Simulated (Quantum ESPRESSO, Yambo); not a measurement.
A series of runs on As (buckled honeycomb monolayer).

The cell holds 2 atoms: 2 As. Its edges and angles: a = 3.611 Å, b = 3.611 Å, c = 14.000 Å, α = 90.0°, β = 90.0°, γ = 120.0°. Vacuum lies along c.

```
As
1.0
     3.61127    0.00000    0.00000
    -1.80563    3.12745    0.00000
     0.00000    0.00000   14.00000
As
2
Direct
  0.33333 0.66667 0.45035
  0.66667 0.33333 0.54965
```

The structure was relaxed with PBE. The runs that relaxed it are not among those shown.

Binding of the lowest exciton below the direct gap on several meshes. Program: Yambo 5.3.0.

| run | 100 / in-plane k points | binding (eV) |
| --- | --- | --- |
| 24×24×1 | 0.1736 | 0.488 |
| 18×18×1 | 0.3086 | 0.548 |
| 15×15×1 | 0.4444 | 0.605 |
| 12×12×1 | 0.6944 | 0.685 |
| 6×6×1 | 2.778 | 0.932 |

Fit the values against 100 / in-plane k points by a straight line and predict the withheld run, 9×9×1 (100 / in-plane k points = 1.235). How good is the prediction?

Least squares: the means are x = 0.8798 and y = 0.652 eV; Σ(x − x̄)(y − ȳ) = 0.7216 and Σ(x − x̄)² = 4.651, so the slope is 0.1551.

binding: 0.515 +0.1551 x eV, with an r.m.s. residual of 0.039 eV. It predicts 0.707 eV; the run gave 0.797 eV, a miss of +0.090 eV, 20 % of the range of the series. The form is too simple for this series.

With all rows in place the slope between neighbours lies between +0.08763 and +0.4401, so the series is no line and its intercept is not to be trusted; the two rows nearest to it give 0.412 eV.

Limits: not at the basis limit; no spin-orbit coupling.

Measured cost of this study's runs, whether or not they are used above (PBE, As, 2 atoms, cutoff 100 Ry):

| program | run | k-mesh | bands | empty bands | hardware | wall time |
| --- | --- | --- | --- | --- | --- | --- |
| Quantum ESPRESSO's pw.x | SCF | 12×12×1 | – | – | 8 MPI ranks of Arm Neoverse V1, shared host | 37 s |
| Quantum ESPRESSO's pw.x | states at fixed density | 9×9×1 | 41 | – | 8 MPI ranks of Arm Neoverse V1, shared host | 8 s |
| Quantum ESPRESSO's pw.x | states at fixed density | 12×12×1 | 41 | – | 8 MPI ranks of Arm Neoverse V1, shared host | 12 s |
| Quantum ESPRESSO's pw.x | states at fixed density | 15×15×1 | 41 | – | 8 MPI ranks of Arm Neoverse V1, shared host | 15 s |
| Quantum ESPRESSO's pw.x | states at fixed density | 18×18×1 | 41 | – | 8 MPI ranks of Arm Neoverse V1, shared host | 32 s |
| Quantum ESPRESSO's pw.x | states at fixed density | 24×24×1 | 41 | – | 8 MPI ranks of Arm Neoverse V1, shared host | 40 s |

Each time is that of one step. Some steps read the files of earlier runs, which need not all be listed here.

[Paths, hosts, dates, memory and timing lines, banners, echoed tables and standing remarks are left out of the program output.]

[Logs are printed without paths, hosts, clocks, repeated set-up lines and the standing remarks that a program may print on its own settings, such as how far it seeks lower states.]

[Runs of the session that timed out or met a known fault of the program may be left out.]

[Hosts, paths, dates, database ids (printed as entryN), source tags and the programs' standing remarks are cut or masked in the printed files.]

[This study's Quantum ESPRESSO runs used version 7.5.]
